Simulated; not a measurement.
# What VInS3 in P4/mbm, a phase reached by a soft mode distorts into, part 2 of 3

Which phase does VInS3 in P4/mbm, a phase reached by a soft mode fall into along its unstable mode, and how much energy does it gain?

DFT PBEsol, scalar-relativistic, plane waves, PAW; PAW set soft_1.

So far. Step 4 (The mode frozen in, largest atomic shift 0.14 Å): The run ends at a pressure of 1.64 GPa, with forces up to 0.16 eV/Å. Step 5 (Energy along the mode, all amplitudes (two of the runs …): The lowest of the steps tried is at 0.14 Å, 3.45 meV/atom below the parent; the bottom of the well need not coincide with a step.

The structure was built from a prototype and need not be the compound's stable phase.

## (6) Relaxing from the distorted cell

Starting from the lowest point found, all atoms and the cell are let go, so that strain and other modes of the same symmetry can join in.

File input.yaml:

```yaml
crystal:
  lattice:
    - [5.9955298669, 0.0, 0.0]
    - [0.0, 5.9955298669, 0.0]
    - [0.0, 0.0, 4.991271198]
  atoms:
    - { symbol: In, position: [0.5, 0.0, 0.0] }
    - { symbol: In, position: [0.0, 0.5, 0.0] }
    - { symbol: V, position: [0.0, 0.0, 0.5280489668] }
    - { symbol: V, position: [0.5, 0.5, 0.4719510332] }
    - { symbol: S, position: [0.1586830546, 0.6586830546, 0.5] }
    - { symbol: S, position: [0.8413169454, 0.3413169454, 0.5] }
    - { symbol: S, position: [0.3413169454, 0.1586830546, 0.5] }
    - { symbol: S, position: [0.6586830546, 0.8413169454, 0.5] }
    - { symbol: S, position: [0.0, 0.0, -0.0196389348] }
    - { symbol: S, position: [0.5, 0.5, 0.0196389348] }
kpoints:
  mp_grid: { grid: [6, 6, 8] }
hamiltonian:
  xc: pbesol
  pseudopotentials: { kind: paw, paw: { folder: soft_1 }, xc_functional: pbe }
scf:
  occupations: { method: methfessel_paxton, width: 0.2 }
output:
  forces: true
  stress: true
  eigenvalues: true
relax:
  adjacent_minimum: "off"
  f_tol: 0.002
  max_steps: 120
  cell: { stress_tol: 0.03 }
```

Run with:

```bash
> dft run input.yaml --threads 4 --pin off --max-ram 16384MiB --backend cpu --events-out ev --progress --plain --runs-dir out
```

Numbers of over 12 decimals in the logs are rounded to 6 here.

Output:

```text
[...]
Crystal: 10 atoms, lattice volume = 179.418 Å³
Basis set: ecut = 420 eV, 3477 PW (Γ), exchange–correlation on 90×90×72 points (8 copies of the dense FFT grid, shifted against one another)
Bands: 54, of which v1, the nominal top of the filled ones, is band 44 counted from 1 (43 counted from 0)
Symmetry: 8 space group operations
[...]
k-points: 50 of 288 (time reversal used)
[...]
SCF iter   1: F=—  HF=-22141.433920 eV  |F-HF|=—  |Δ(HF+E_count)|=         —  Δρ=1.41e-1  dr2=6.50e1  ethr=3.10e-3  ⟨swp⟩=7.3  Hψ=11321  notcnv=0
[...]
SCF iter   9: F=-22136.446302 eV  HF=-22136.446302 eV  |F-HF|=3.89e-8  |Δ(HF+E_count)|=   7.13e-8  S|Δr|=    0.00e0  Δρ=5.91e-6  dr2=7.61e-8  ethr=1.14e-10  ⟨swp⟩=12.4  Hψ=13884  notcnv=0
SCF 1 converged in 9 iterations: F = -22136.446302 eV  dr2 = 7.61e-8
[...]
relax step   1: F+E_penalty+E_count = -22136.44630185 eV  Δ(F+E_penalty+E_count) = +0.000e0 eV  max|allowed force component| = 1.611e-1 eV/Å  Δτ_max = 0.0000 Å  P = +1.639 GPa  Ω = 179.418 Å³  (9 SCF iters, dr2 threshold 1.00e-7 eV, accepted)
Crystal: 10 atoms, lattice volume = 183.240 Å³
Basis set: ecut = 420 eV, 3573 PW (Γ), exchange–correlation on 90×90×72 points (8 copies of the dense FFT grid, shifted against one another)
[...]
iter 1 solved again at ethr=1.70e-4 eV; its pass at ethr=3.10e-3 eV (dr2=1.50e-1 eV) is discarded
[...]
SCF iter   7: F=-22136.492662 eV  HF=-22136.492662 eV  |F-HF|=1.04e-7  |Δ(HF+E_count)|=   1.69e-7  S|Δr|=    0.00e0  Δρ=7.05e-6  dr2=1.59e-7  ethr=1.14e-9  ⟨swp⟩=7.2  Hψ=10776  notcnv=0
SCF 2 converged in 7 iterations: F = -22136.492662 eV  dr2 = 1.59e-7
relax step   2: F+E_penalty+E_count = -22136.49266198 eV  Δ(F+E_penalty+E_count) = -4.636e-2 eV  max|allowed force component| = 2.175e-1 eV/Å  Δτ_max = 0.0278 Å  P = -0.037 GPa  Ω = 183.240 Å³  energy of the carried Pulay correction = -1.506e-3 eV  (7 SCF iters, dr2 threshold 1.00e-6 eV, accepted)
Crystal: 10 atoms, lattice volume = 186.440 Å³
Basis set: ecut = 420 eV, 3621 PW (Γ), exchange–correlation on 90×90×72 points (8 copies of the dense FFT grid, shifted against one another)
[...]
SCF iter   6: F=-22136.536036 eV  HF=-22136.536036 eV  |F-HF|=3.00e-7  |Δ(HF+E_count)|=   1.02e-6  S|Δr|=    0.00e0  Δρ=1.52e-5  dr2=7.68e-7  ethr=1.14e-9  ⟨swp⟩=7.9  Hψ=12450  notcnv=0
SCF 3 converged in 6 iterations: F = -22136.536036 eV  dr2 = 7.68e-7
relax step   3: F+E_penalty+E_count = -22136.53603616 eV  Δ(F+E_penalty+E_count) = -4.337e-2 eV  max|allowed force component| = 4.183e-1 eV/Å  Δτ_max = 0.0333 Å  P = -0.717 GPa  Ω = 186.440 Å³  energy of the carried Pulay correction = -2.743e-3 eV  (6 SCF iters, dr2 threshold 1.00e-6 eV, accepted)
[... from here on, the SCF cycles and remarks between the steps are left out ...]
relax step   4: F+E_penalty+E_count = -22136.66730008 eV  Δ(F+E_penalty+E_count) = -1.313e-1 eV  max|allowed force component| = 5.634e-1 eV/Å  Δτ_max = 0.0783 Å  P = -0.533 GPa  Ω = 191.423 Å³  energy of the carried Pulay correction = -4.627e-3 eV  (7 SCF iters, dr2 threshold 1.00e-6 eV, accepted)
relax step   5: F+E_penalty+E_count = -22136.76749972 eV  Δ(F+E_penalty+E_count) = -1.002e-1 eV  max|allowed force component| = 1.599e-1 eV/Å  Δτ_max = 0.0820 Å  P = +0.009 GPa  Ω = 196.642 Å³  energy of the carried Pulay correction = -6.547e-3 eV  (6 SCF iters, dr2 threshold 1.00e-6 eV, accepted)
relax step   6: F+E_penalty+E_count = -22136.65772135 eV  Δ(F+E_penalty+E_count) = +1.098e-1 eV  max|allowed force component| = 7.523e-1 eV/Å  Δτ_max = 0.1709 Å  P = +0.225 GPa  Ω = 202.144 Å³  energy of the carried Pulay correction = -8.514e-3 eV  (7 SCF iters, dr2 threshold 1.00e-6 eV, rejected (line search))
relax step   7: F+E_penalty+E_count = -22136.77209690 eV  Δ(F+E_penalty+E_count) = -4.597e-3 eV  max|allowed force component| = 5.833e-2 eV/Å  Δτ_max = 0.0447 Å  P = -0.100 GPa  Ω = 199.774 Å³  energy of the carried Pulay correction = -7.673e-3 eV  (11 SCF iters, accepted)
relax step   8: F+E_penalty+E_count = -22136.77519042 eV  Δ(F+E_penalty+E_count) = -3.094e-3 eV  max|allowed force component| = 1.828e-2 eV/Å  Δτ_max = 0.0117 Å  P = -0.065 GPa  Ω = 198.905 Å³  energy of the carried Pulay correction = -7.362e-3 eV  (5 SCF iters, dr2 threshold 2.14e-7 eV, accepted)
relax step   9: F+E_penalty+E_count = -22136.77535761 eV  Δ(F+E_penalty+E_count) = -1.672e-4 eV  max|allowed force component| = 8.367e-3 eV/Å  Δτ_max = 0.0026 Å  P = +0.013 GPa  Ω = 198.677 Å³  energy of the carried Pulay correction = -7.281e-3 eV  (6 SCF iters, dr2 threshold 2.09e-8 eV, accepted)
relax step  10: F+E_penalty+E_count = -22136.77533540 eV  Δ(F+E_penalty+E_count) = +2.220e-5 eV  max|allowed force component| = 7.041e-3 eV/Å  Δτ_max = 0.0012 Å  P = +0.009 GPa  Ω = 198.761 Å³  energy of the carried Pulay correction = -7.311e-3 eV  (6 SCF iters, dr2 threshold 4.38e-9 eV, accepted)
relax step  11: F+E_penalty+E_count = -22136.77533912 eV  Δ(F+E_penalty+E_count) = -3.716e-6 eV  max|allowed force component| = 8.616e-5 eV/Å  Δτ_max = 0.0004 Å  P = +0.000 GPa  Ω = 198.761 Å³  energy of the carried Pulay correction = -7.311e-3 eV  (5 SCF iters, dr2 threshold 3.10e-9 eV, accepted)
relax step  12: F+E_penalty+E_count = -22136.80253869 eV  Δ(F+E_penalty+E_count) = -2.720e-2 eV  max|allowed force component| = 3.015e-3 eV/Å  Δτ_max = 0.0000 Å  P = +0.175 GPa  Ω = 198.761 Å³  stress off target by 4.60e-1 GPa  SCF on the basis re-selected at this cell (its energy is not comparable with the rows above)  (8 SCF iters)
relax step  13: F+E_penalty+E_count = -22136.80562493 eV  Δ(F+E_penalty+E_count) = -3.086e-3 eV  max|allowed force component| = 8.294e-3 eV/Å  Δτ_max = 0.0139 Å  P = +0.047 GPa  Ω = 200.235 Å³  energy of the carried Pulay correction = -4.833e-4 eV  (6 SCF iters, dr2 threshold 5.29e-7 eV, accepted)
relax step  14: F+E_penalty+E_count = -22136.80597759 eV  Δ(F+E_penalty+E_count) = -3.527e-4 eV  max|allowed force component| = 5.764e-3 eV/Å  Δτ_max = 0.0068 Å  P = +0.019 GPa  Ω = 200.941 Å³  energy of the carried Pulay correction = -7.166e-4 eV  (6 SCF iters, dr2 threshold 8.45e-8 eV, accepted)
relax step  15: F+E_penalty+E_count = -22136.80595002 eV  Δ(F+E_penalty+E_count) = +2.756e-5 eV  max|allowed force component| = 1.710e-3 eV/Å  Δτ_max = 0.0011 Å  P = -0.005 GPa  Ω = 201.031 Å³  energy of the carried Pulay correction = -7.499e-4 eV  (5 SCF iters, dr2 threshold 2.08e-9 eV, accepted)
[...]
SCF iter   1: F=—  HF=-22136.806246 eV  |F-HF|=—  |Δ(HF+E_count)|=         —  Δρ=1.66e-4  dr2=1.26e-6  ethr=9.01e-7  ⟨swp⟩=4.1  Hψ=19056  notcnv=0
eigensolver tolerance schedule: the retry pair's looser diagonalisation over-reported the residual by 628.52 of it (diagonalisation noise at 0.22 of the residual, at the tolerance the schedule requests for it); recorded, not acted on — ethr = c·dr2/N_el stays at c = 1.0e-1
[...]
SCF iter   2: F=—  HF=-22136.806663 eV  |F-HF|=—  |Δ(HF+E_count)|=   4.17e-4  S|Δr|=    0.00e0  Δρ=8.39e-5  dr2=3.30e-7  ethr=1.43e-9  ⟨swp⟩=3.0  Hψ=4934  notcnv=0
[...]
SCF iter   6: F=-22136.806732 eV  HF=-22136.806732 eV  |F-HF|=3.64e-12  |Δ(HF+E_count)|=  7.28e-12  S|Δr|=    0.00e0  Δρ=4.37e-8  dr2=9.23e-12  ethr=1.00e-12  ⟨swp⟩=6.0  Hψ=9866  notcnv=0
SCF 16 converged in 6 iterations: F = -22136.806732 eV  dr2 = 9.23e-12
relax step  16: F+E_penalty+E_count = -22136.80673250 eV  Δ(F+E_penalty+E_count) = -7.825e-4 eV  max|allowed force component| = 1.621e-3 eV/Å  Δτ_max = 0.0000 Å  P = -0.008 GPa  Ω = 201.031 Å³  stress off target by 1.31e-2 GPa  SCF on the basis re-selected at this cell (its energy is not comparable with the rows above)  (6 SCF iters)
[...]
SCF converged after 6 iterations
[...]
Free energy (F): -22136.806732 eV
[...]
Internal energy: -22136.820116 eV  (E = F + TS)
E sigma→0 (E₀):  -22136.810078 eV
Entropy (-TS):   0.013383 eV (1.338 meV/atom)
Fermi energy:    8.449512 eV
Step filling:    the computed levels leave a gap of 0.0129 eV = 0.1 smearing widths at the electron count; against every level under it full and every level over it empty, smearing changes F+E_penalty+E_count by +4.066 meV and its σ→0 estimate by +0.720 meV
[...]
--- Forces (eV/Å), atoms counted from 1 ---
  atom   1  In     0.00000000    -0.00000000    -0.00000000
  atom   2  In     0.00000000     0.00000000    -0.00000000
  atom   3  V      0.00000000    -0.00000000     0.00034657
  atom   4  V     -0.00000000     0.00000000    -0.00034657
  atom   5  S      0.00001831     0.00001831     0.00000000
  atom   6  S     -0.00001831    -0.00001831    -0.00000000
  atom   7  S     -0.00001831     0.00001831     0.00000000
  atom   8  S      0.00001831    -0.00001831     0.00000000
  atom   9  S     -0.00000000    -0.00000000     0.00162145
  atom  10  S     -0.00000000     0.00000000    -0.00162145
  max |Σ_I F_I| component: 4.94e-17 eV/Å
--- Stress (GPa, compression-positive) ---
       -0.013114      -0.000000       0.000000
       -0.000000      -0.013114      -0.000000
        0.000000      -0.000000       0.003006
  P = ⅓ Tr σ = -0.0077 GPa (-0.077 kbar)
--- Band table (eV; the first three rows and the last of 50) ---
  k-point 0: bands = [... 40 lower, 6.6048, 6.6048, 8.2457, 8.3404, 8.3404, 8.5683, 8.8578, 9.5086, ... 6 higher]
  k-point 1: bands = [... 40 lower, 6.5262, 6.7647, 8.2538, 8.3311, 8.4533, 8.5680, 9.0309, 9.4305, ... 6 higher]
  k-point 2: bands = [... 40 lower, 6.9546, 6.9777, 8.2917, 8.4211, 8.5671, 8.6178, 9.3530, 9.4424, ... 6 higher]
  k-point 49: bands = [... 40 lower, 6.7733, 6.7733, 8.3293, 8.3293, 9.0828, 9.0828, 9.5655, 9.5655, ... 6 higher]
--- Relaxed structure (14 steps of the walk, 13 accepted, 2 SCFs on fresh bases) ---
  F+E_penalty+E_count = -22136.80673250 eV   max|allowed force component| = 1.621e-3 eV/Å   (the final SCF, on the basis selected at the relaxed cell)
  cell:  # Å, volume = 201.0311 Å³
    - [5.857856, 0.0, 0.0]
    - [0.0, 5.857856, 0]
    - [0.0, 0, 5.858491]
  atoms:
    - { symbol: In, position: [0.5, 0, -6.820696945837413e-19] }
    - { symbol: In, position: [0, 0.5, -6.820696945837412e-19] }
    - { symbol: V, position: [0, 0, 0.568082] }
    - { symbol: V, position: [0.5, 0.5, 0.431918] }
    - { symbol: S, position: [0.152273, 0.652273, 0.500000] }
    - { symbol: S, position: [0.847727, 0.347727, 0.500000] }
    - { symbol: S, position: [0.347727, 0.152273, 0.500000] }
    - { symbol: S, position: [0.652273, 0.847727, 0.500000] }
    - { symbol: S, position: [0, 0, -0.063022] }
    - { symbol: S, position: [0.5, 0.5, 0.063022] }
```

The job ended after 4 min (4 threads of Arm Neoverse V1, shared host; peak memory 0.78 GiB).

Relaxation path:

| step | energy less that of the first step (eV) | largest force component (eV/Å) | pressure (GPa) | volume (Å³) |
| --- | --- | --- | --- | --- |
| 1 | 0.0000 | 0.1611 | 1.64 | 179.42 |
| 2 | -0.0464 | 0.2175 | -0.04 | 183.24 |
| 3 | -0.0897 | 0.4183 | -0.72 | 186.44 |
| 4 | -0.2210 | 0.5634 | -0.53 | 191.42 |
| 5 | -0.3212 | 0.1599 | 0.01 | 196.64 |
| 6 | -0.2114 | 0.7523 | 0.22 | 202.14 |
| 7 | -0.3258 | 0.0583 | -0.10 | 199.77 |
| 8 | -0.3289 | 0.0183 | -0.07 | 198.90 |
| 9 | -0.3291 | 0.0084 | 0.01 | 198.68 |
| 10 | -0.3290 | 0.0070 | 0.01 | 198.76 |
| 11 | -0.3290 | 0.0001 | 0.00 | 198.76 |
| 12* | -0.3562 | 0.0030 | 0.18 | 198.76 |
| 13 | -0.3593 | 0.0083 | 0.05 | 200.23 |
| 14 | -0.3597 | 0.0058 | 0.02 | 200.94 |
| 15 | -0.3596 | 0.0017 | -0.01 | 201.03 |
| 16* | -0.3604 | 0.0016 | -0.01 | 201.03 |

Relaxation steps marked * repeat the geometry before them on a plane-wave basis chosen anew for their cell, so energy and pressure can jump there. Relaxation step 6 was tried and not accepted.

Forces are held to the 8 operations that the run works with; a distortion that breaks them can't arise in this run.

| cell as run | before | after | change |
| --- | --- | --- | --- |
| a (Å) | 5.996 | 5.858 | -2.3 % |
| b (Å) | 5.996 | 5.858 | -2.3 % |
| c (Å) | 4.991 | 5.858 | +17.4 % |
| volume (Å³/atom) | 17.94 | 20.10 | +12.0 % |

The atoms that moved most (Å, as changes of fractional coordinates times the final cell):

| atom | dx | dy | dz | length |
| --- | --- | --- | --- | --- |
| S10 | 0.000 | 0.000 | 0.254 | 0.254 |
| S9 | 0.000 | 0.000 | -0.254 | 0.254 |
| V3 | 0.000 | 0.000 | 0.235 | 0.235 |
| V4 | 0.000 | 0.000 | -0.235 | 0.235 |
| S6 | 0.038 | 0.038 | 0.000 | 0.053 |
| S7 | 0.038 | -0.038 | 0.000 | 0.053 |
| S8 | -0.038 | 0.038 | 0.000 | 0.053 |
| S5 | -0.038 | -0.038 | 0.000 | 0.053 |

Final coordinates:

```cif
data_structure
_symmetry_space_group_name_H-M 'P 1'
_symmetry_Int_Tables_number 1
_cell_length_a 5.8579
_cell_length_b 5.8579
_cell_length_c 5.8585
_cell_angle_alpha 90.000
_cell_angle_beta 90.000
_cell_angle_gamma 90.000
_cell_volume 201.03
loop_
_atom_site_label
_atom_site_type_symbol
_atom_site_fract_x
_atom_site_fract_y
_atom_site_fract_z
_atom_site_occupancy
In1 In 0.50000 0.00000 0.00000 1
In2 In 0.00000 0.50000 0.00000 1
V3 V 0.00000 0.00000 0.56808 1
V4 V 0.50000 0.50000 0.43192 1
S5 S 0.15227 0.65227 0.50000 1
S6 S 0.84773 0.34773 0.50000 1
S7 S 0.34773 0.15227 0.50000 1
S8 S 0.65227 0.84773 0.50000 1
S9 S 0.00000 0.00000 0.93698 1
S10 S 0.50000 0.50000 0.06302 1
```

This step gave:

| Quantity | Value |
| --- | --- |
| pressure | -0.007741 GPa |
| volume per atom | 20.10 Å³ |

The distorted start has space group P42_12; the relaxation ends in P42_12.

## (7) The new phase in its own primitive cell

The relaxed structure is symmetrised, reduced to its primitive cell and relaxed tightly, as its phonons need.

input.yaml, the sections that differ from step 6:

```yaml
crystal:
  lattice:
    - [5.8578562107, 0.0, 0.0]
    - [0.0, 5.8578562107, 0.0]
    - [0.0, 0.0, 5.8584907142]
  atoms:
    - { symbol: In, position: [0.5, 0.5, 0.0] }
    - { symbol: In, position: [0.0, 0.0, 0.0] }
    - { symbol: V, position: [0.0, 0.5, 0.5680817361] }
    - { symbol: V, position: [0.5, 0.0, 0.4319182639] }
    - { symbol: S, position: [0.1522734869, 0.1522734869, 0.5] }
    - { symbol: S, position: [0.8477265131, 0.8477265131, 0.5] }
    - { symbol: S, position: [0.3477265131, 0.6522734869, 0.5] }
    - { symbol: S, position: [0.6522734869, 0.3477265131, 0.5] }
    - { symbol: S, position: [0.0, 0.5, 0.936978208] }
    - { symbol: S, position: [0.5, 0.0, 0.063021792] }
kpoints:
  mp_grid: { grid: [6, 6, 6] }
relax:
  adjacent_minimum: "off"
  f_tol: 0.001
  max_steps: 60
  cell: { stress_tol: 0.01 }
# hamiltonian, scf, output: as in step 6
```

Output:

```text
[...]
Crystal: 10 atoms, lattice volume = 201.031 Å³
Basis set: ecut = 420 eV, 3887 PW (Γ), exchange–correlation on 80×80×80 points (8 copies of the dense FFT grid, shifted against one another)
Bands: 54, of which v1, the nominal top of the filled ones, is band 44 counted from 1 (43 counted from 0)
Symmetry: 8 space group operations
[...]
k-points: 40 of 216 (time reversal used)
[...]
- { symbol: In, position: [0, 0, 0.0] }
    - { symbol: V, position: [0, 0.5, 0.568140] }
    - { symbol: V, position: [0.5, 0, 0.431860] }
    - { symbol: S, position: [0.152269, 0.152269, 0.500000] }
    - { symbol: S, position: [0.847731, 0.847731, 0.500000] }
    - { symbol: S, position: [0.347731, 0.652269, 0.500000] }
    - { symbol: S, position: [0.652269, 0.347731, 0.500000] }
    - { symbol: S, position: [0, 0.5, 0.937034] }
    - { symbol: S, position: [0.5, 0, 0.062966] }
[key lines of the parts left out:]
SCF converged after 6 iterations
Free energy (F): -22136.806676 eV
Fermi energy:    8.453565 eV
P = ⅓ Tr σ = 0.0006 GPa (0.006 kbar)
```

Run time: 50 s. Hardware: 4 threads; peak memory 0.73 GiB.

Little changed from the start: no atom moved by 0.005 Å and no cell edge by 0.1 %.

Numbers from this step:

```yaml
pressure: 5.79e-4 GPa
```

The largest force component left is 0.34 meV/Å and the pressure is 0.001 GPa, within the tolerances set. The cell now holds 20.10 Å³/atom.

[end of part 2 of 3]

[Logs are printed without paths, hosts, clocks, repeated set-up lines and the standing remarks that a program may print on its own settings, such as how far it seeks lower states.]

[Hosts, paths, dates, database ids (printed as entryN), source tags and the programs' standing remarks are cut or masked in the printed files.]
